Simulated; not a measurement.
# From HSE06 to G0W0: PtS2 (1T monolayer), part 2 of 2

Wanted: the fundamental gap of PtS2 (1T monolayer) with a many-body correction, and what it costs.

HSE06, then G0W0 on it, plane waves, PAW. Known limits of the many-body steps: not at the basis limit; coarse mesh for a sheet; no spin polarisation; d states lean on the start; no spin-orbit coupling.

So far. Step 2 (HSE06 levels on the mesh and at the corners of the zone): The gap is indirect, with the least direct gap 0.16 eV higher.

In doubt: masses and optical values from hybrid runs of this build are listed as unsure, which bears on the screening that GW takes from such a start.

## 3. G0W0 on the 6×6×1 mesh

Now the one-shot GW correction: screening in the RPA, then the self-energy of the levels asked for. This step takes PAW set soft_1 files.

This step: G0W0 on HSE06, plane waves, PAW; PAW set soft_1.

Contents of input.yaml:

```yaml
crystal:
  lattice:
    - [3.5379929514, 0.0, 0.0]
    - [-1.7689964757, 3.0639917743, 0.0]
    - [0.0, 0.0, 28.1]
  atoms:
    - { symbol: Pt, position: [0.0, 0.0, 0.5] }
    - { symbol: S, position: [0.3333333333, 0.6666666667, 0.5432342629] }
    - { symbol: S, position: [0.6666666667, 0.3333333333, 0.4567657371] }
  periodic: [true, true, false]
kpoints:
  mp_grid: { grid: [6, 6, 1] }
hamiltonian:
  xc: hse06
  pseudopotentials: { kind: paw, paw: { folder: soft_1 } }
scf:
  occupations: { method: fixed }
gw:
  n_empty_bands: 274
  ecut_chi: 54.0
  qp_bands: [v2, c2]
  qp_kpoints: band_edges
  screening: { model: contour_deformation }
```

Command:

```sh
dft run input.yaml --threads 8 --pin off --max-ram 17510MiB --backend cpu --events-out ev --progress --plain --runs-dir out
```

Numbers of over 12 decimals in the logs are rounded to 6 here.

The log of the run:

```text
[...]
Crystal: 3 atoms, lattice volume = 304.615 Å³
Basis set: ecut = 420 eV, 5919 PW (Γ)
Bands: 19, of which v1, the nominal top of the filled ones, is band 15 counted from 1 (14 counted from 0)
Symmetry: 12 space group operations
[...]
k-points: 7 of 36
[...]
SCF iter   7: F=-14329.924832 eV  HF=-14329.924857 eV  |F-HF|=2.54e-5  |Δ(HF+E_count)|=   9.63e-5  Δρ=8.62e-5  dr2=3.11e-5  ethr=2.01e-6  ⟨swp⟩=4.6  Hψ=390  notcnv=0  defer=7
SCF 1 stopped early in 7 iterations: F = -14329.924832 eV  dr2 = 3.11e-5
[...]
Frozen-core exchange: fock
SCF iter   1: F=—  HF=-14333.130597 eV  |F-HF|=—  |Δ(HF+E_count)|=         —  Δρ=2.97e-3  dr2=1.51e-2  ethr=1.04e-6  ⟨swp⟩=13.6  Hψ=825  notcnv=0
[...]
SCF iter   8: F=-14333.139209 eV  HF=-14333.139210 eV  |F-HF|=2.49e-7  |Δ(HF+E_count)|=   2.60e-5  Δρ=1.47e-5  dr2=5.05e-6  ethr=1.68e-8  ⟨swp⟩=4.6  Hψ=460  notcnv=0  defer=2
SCF 2 stopped early in 8 iterations: F = -14333.139209 eV  dr2 = 5.05e-6
hybrid outer 1: dexx = +1.683e-2 eV, tail = 4.67e-5 eV
[...]
Frozen-core exchange: fock
SCF iter   1: F=—  HF=-14333.139264 eV  |F-HF|=—  |Δ(HF+E_count)|=         —  Δρ=4.89e-5  dr2=4.13e-6  ethr=7.78e-7  ⟨swp⟩=4.6  Hψ=349  notcnv=0
[...]
SCF iter   3: F=-14333.139265 eV  HF=-14333.139265 eV  |F-HF|=5.84e-8  |Δ(HF+E_count)|=   1.02e-6  Δρ=5.47e-6  dr2=7.69e-8  ethr=2.93e-10  ⟨swp⟩=5.1  Hψ=483  notcnv=0  defer=9
SCF 3 converged in 3 iterations: F = -14333.139265 eV  dr2 = 7.69e-8
[...]
NSCF: frozen V_eff on 7 k-points
Exchange-term sweep: 0 of 7 (spin, k) points
Exchange-term sweep: 1 of 7 (spin, k) points
Exchange-term sweep: 2 of 7 (spin, k) points
Exchange-term sweep: 3 of 7 (spin, k) points
Exchange-term sweep: 4 of 7 (spin, k) points
Exchange-term sweep: 5 of 7 (spin, k) points
Exchange-term sweep: 6 of 7 (spin, k) points
Exchange-term sweep: 7 of 7 (spin, k) points
G₀W₀ screening: q 1/7
[... further progress lines ...]
[...]
Free energy (F): -14333.139265 eV
Frozen-core exchange: fock
[...]
Internal energy: -14333.139265 eV  (E = F + TS)
E sigma→0 (E₀):  -14333.139265 eV
Fermi energy:    -7.015256 eV
[...]
--- Band table (eV; the first three rows and the last of 7) ---
  k-point 0: bands = [... 11 lower, -8.1198, -7.6342, -7.1797, -7.1797, -2.7386, -2.7386]
  k-point 1: bands = [... 11 lower, -9.0592, -7.2144, -7.2007, -7.1651, -4.0606, -3.0940]
  k-point 2: bands = [... 11 lower, -9.5774, -8.3899, -8.0547, -7.5361, -3.9197, -3.1167]
  k-point 6: bands = [... 11 lower, -10.3187, -9.4204, -8.0843, -8.0843, -3.8796, -3.8796]
  the weakly bound empty levels are not read free of the cell's end (exact_exchange)
  guard bands above this table: 2 of the run's 19 bands. The solve was not asked for them (output.publish_guard_bands: true or output.eigenvalues: true publishes all)
--- G₀W₀: contour deformation, 6 samples at zero and on the imaginary axis and 1 off it, 36 q-points, 274 empty bands' worth ---
  eigenvalues of the whole cell's RPA ε∞ on this k-mesh (on a slab, of 1 + 4πα/V) = 1.1447, 2.7375, 2.7375; static W/v taken at q = 0 is 0.566011
  gw.qp_kpoints: band_edges: 6 of 7 stored k-points solved, in 1 pass; an edge of the gap read off the rows below is read off those points alone
    valence top: of the k-points left out ik 3 came nearest to being solved in a further pass, in band 15 (counted from 1, as in the quasiparticle table): it holds the edge there only if its correction is more favourable than any solved in that band by at least 1.286 eV; those differ by 0.201 eV
    conduction bottom: of the k-points left out ik 3 came nearest to being solved in a further pass, in band 16 (counted from 1, as in the quasiparticle table): it holds the edge there only if its correction is more favourable than any solved in that band by at least 0.922 eV; those differ by 0.081 eV
    ik  band        ε_KS         Σx   Σc(E_QP)       V_xc       Z   E_QP_lin       E_QP  E_QP is
     0    14     -7.1797   -18.4090     1.6387   -16.8804  0.7630    -7.0697    -7.0695  root
     0    15     -7.1797   -18.4090     1.6387   -16.8804  0.7630    -7.0697    -7.0695  root
     0    16     -2.7386   -16.7210    -2.9567   -20.5796  0.7491    -1.8118    -1.8368  root
     0    17     -2.7386   -16.7210    -2.9567   -20.5796  0.7491    -1.8118    -1.8368  root
     1    14     -7.2007   -18.3407     1.9465   -16.4289  0.7550    -7.1661    -7.1660  root
     1    15     -7.1651   -21.7636     2.3794   -19.5648  0.7605    -6.9850    -6.9844  root
     1    16     -4.0606   -15.8601    -2.6353   -19.3401  0.7741    -3.2017    -3.2161  root
     1    17     -3.0940   -16.1659    -2.9650   -20.0227  0.7549    -2.1809    -2.2022  root
     2    14     -8.0547   -21.7823     2.4674   -19.5314  0.7572    -7.8391    -7.8381  root
     2    15     -7.5361   -20.0615     2.2821   -17.8925  0.7517    -7.4233    -7.4230  root
     2    16     -3.9197   -16.5710    -2.7482   -20.1663  0.7697    -3.0574    -3.0727  root
     2    17     -3.1167   -16.1432    -3.0318   -20.0611  0.7529    -2.2094    -2.2306  root
     4    14     -7.7654   -23.9148     2.9351   -21.2444  0.7521    -7.5021    -7.5007  root
     4    15     -7.0153   -19.8858     2.0782   -17.9243  0.7595    -6.8988    -6.8986  root
     4    16     -3.9845   -15.0166    -2.7793   -18.6171  0.7707    -3.1491    -3.1633  root
     4    17     -3.8723   -16.3766    -2.8421   -20.0785  0.7686    -2.9966    -3.0127  root
     5    14     -8.5557   -21.6160     2.8556   -18.9551  0.7381    -8.3620    -8.3610  root
     5    15     -7.6476   -22.4670     2.6373   -20.0433  0.7543    -7.4350    -7.4341  root
     5    16     -3.9152   -15.5594    -2.7881   -19.1796  0.7684    -3.0681    -3.0832  root
     5    17     -3.3054   -17.0123    -3.1290   -21.0151  0.7558    -2.4117    -2.4316  root
     6    14     -8.0843   -24.9801     3.2261   -22.0652  0.7474    -7.7753    -7.7731  root
     6    15     -8.0843   -24.9801     3.2261   -22.0652  0.7474    -7.7753    -7.7731  root
     6    16     -3.8796   -15.9231    -2.9264   -19.6881  0.7660    -3.0253    -3.0411  root
     6    17     -3.8796   -15.9231    -2.9264   -19.6881  0.7660    -3.0253    -3.0411  root
```

It took 84 s on 8 threads of INTEL XEON PLATINUM 8581C at 2.10GHz (Emerald Rapids), shared host; peak memory 3.7 GiB; 9.4 min of CPU time.

This step gave:

- bands summed: 289
- plane waves in the screening matrix: 273
- q-points in the mesh: 36
- G0W0 gap on the mesh: 3.682 eV
- k of the valence top: 0.1667, 0.1667, 0
- k of the conduction bottom: 0, 0.1667, 0
- starting gap on the mesh: 2.955 eV
- Z at the valence top: 0.7595
- Z at the conduction bottom: 0.7741
- least direct G0W0 gap on the computed points: 3.735 eV

The gap on the mesh goes from 2.95 eV to 3.68 eV, a correction of +0.73 eV. Between the two edge states, bare exchange in place of the xc potential would open the gap by 5.44 eV, and correlation takes back 4.71 eV. The start differs from the 2.67 eV found before because this mesh misses an edge.

Limits: finite bands, cutoff and mesh; coarse mesh for a sheet; no spin polarisation; d states lean on the start; no spin-orbit coupling. v1 is the top filled band, c1 the lowest empty one. Levels before and after the correction, in eV, zero at the valence-band top of each column:

|  | conduction bottom | valence top |
| --- | --- | --- |
| HSE06 | 2.95 | 0.00 |
| G0W0 | 3.68 | 0.00 |

|  | level | occupation | energy (eV) |
| --- | --- | --- | --- |
| HSE06 | (0 0.167 0) v2 | 2 | -0.185 |
| HSE06 | (0 0.167 0) v1 | 2 | -0.150 |
| HSE06 | (0 0.167 0) c1 | 0 | 2.955 |
| HSE06 | (0 0.167 0) c2 | 0 | 3.921 |
| HSE06 | (0.167 0.167 0) v2 | 2 | -0.750 |
| HSE06 | (0.167 0.167 0) v1 | 2 | 0.000 |
| HSE06 | (0.167 0.167 0) c1 | 0 | 3.031 |
| HSE06 | (0.167 0.167 0) c2 | 0 | 3.143 |
| G0W0 | (0 0.167 0) v2 | 2 | -0.267 |
| G0W0 | (0 0.167 0) v1 | 2 | -0.086 |
| G0W0 | (0 0.167 0) c1 | 0 | 3.682 |
| G0W0 | (0 0.167 0) c2 | 0 | 4.696 |
| G0W0 | (0.167 0.167 0) v2 | 2 | -0.602 |
| G0W0 | (0.167 0.167 0) v1 | 2 | 0.000 |
| G0W0 | (0.167 0.167 0) c1 | 0 | 3.735 |
| G0W0 | (0.167 0.167 0) c2 | 0 | 3.886 |

How the two edges are built up, in eV (the quasiparticle level is the starting level plus Σx plus Σc less Vxc):

| run | edge | start | Σx | Σc | Vxc | Z | QP |
| --- | --- | --- | --- | --- | --- | --- | --- |
| G0W0 | valence top | -7.02 | -19.89 | 2.08 | -17.92 | 0.76 | -6.90 |
| G0W0 | conduction bottom | -4.06 | -15.86 | -2.64 | -19.34 | 0.77 | -3.22 |

For a hybrid start, Vxc holds its share of exact exchange.

## 4. Results

```json
{
 "HSE06 gap": "2.67 eV, indirect",
 "G0W0 gap on the mesh": "3.68 eV, from k = (0.167, 0.167, 0.000) to k = (0.000, 0.167, 0.000)",
 "GW settings": "6×6×1 mesh, 274 empty bands, screening to 54 eV, PAW set soft_1 files",
 "known limits": "not at the basis limit; coarse mesh for a sheet; no spin polarisation; d states lean on the start; no spin-orbit coupling"
}
```

What this shows: The starting gap on the GW mesh lies 0.28 eV above that of the first step, which used other files or more points, so the gap over the zone is lower by roughly that much. The correction moves the gap on the mesh from 2.95 eV to 3.68 eV (+0.73 eV): the valence edge shifts by +0.12 eV and the conduction edge by +0.84 eV on the run's own scale; in a sheet such absolute shifts are far from their band limit. Z is 0.76 and 0.77 at the edges, as usual for well-defined quasiparticles. The GW step took 84 s, about 3.4 times the 25 s of the HSE06 step. Bands and cutoff are finite, so the gap is not at the basis limit. The miss can reach some tenths of an eV and take either sign; the mesh is an error of its own. The mesh in the plane is coarse for a sheet; gap and any exciton binding can still move on denser ones. The runs have no spin polarisation. For a closed low-spin shell that is the natural state; where a d or f shell is open it is a constraint, and the gap is then not the crystal's own. With d states at the gap, one-shot GW leans hard on its start. The many-body steps are scalar-relativistic: spin-orbit coupling is not in them.

[Paths, hosts, dates, memory and timing lines, banners, echoed tables and standing remarks are left out of the program output.]

[Logs are printed without paths, hosts, clocks, repeated set-up lines and the standing remarks that a program may print on its own settings, such as how far it seeks lower states.]

[Runs of the session that timed out or met a known fault of the program may be left out.]

[Cells called generated may have been cut or substituted from an entry of the Crystallography Open Database or the Materials Project.]

[Hosts, paths, dates, database ids (printed as entryN), source tags and the programs' standing remarks are cut or masked in the printed files.]
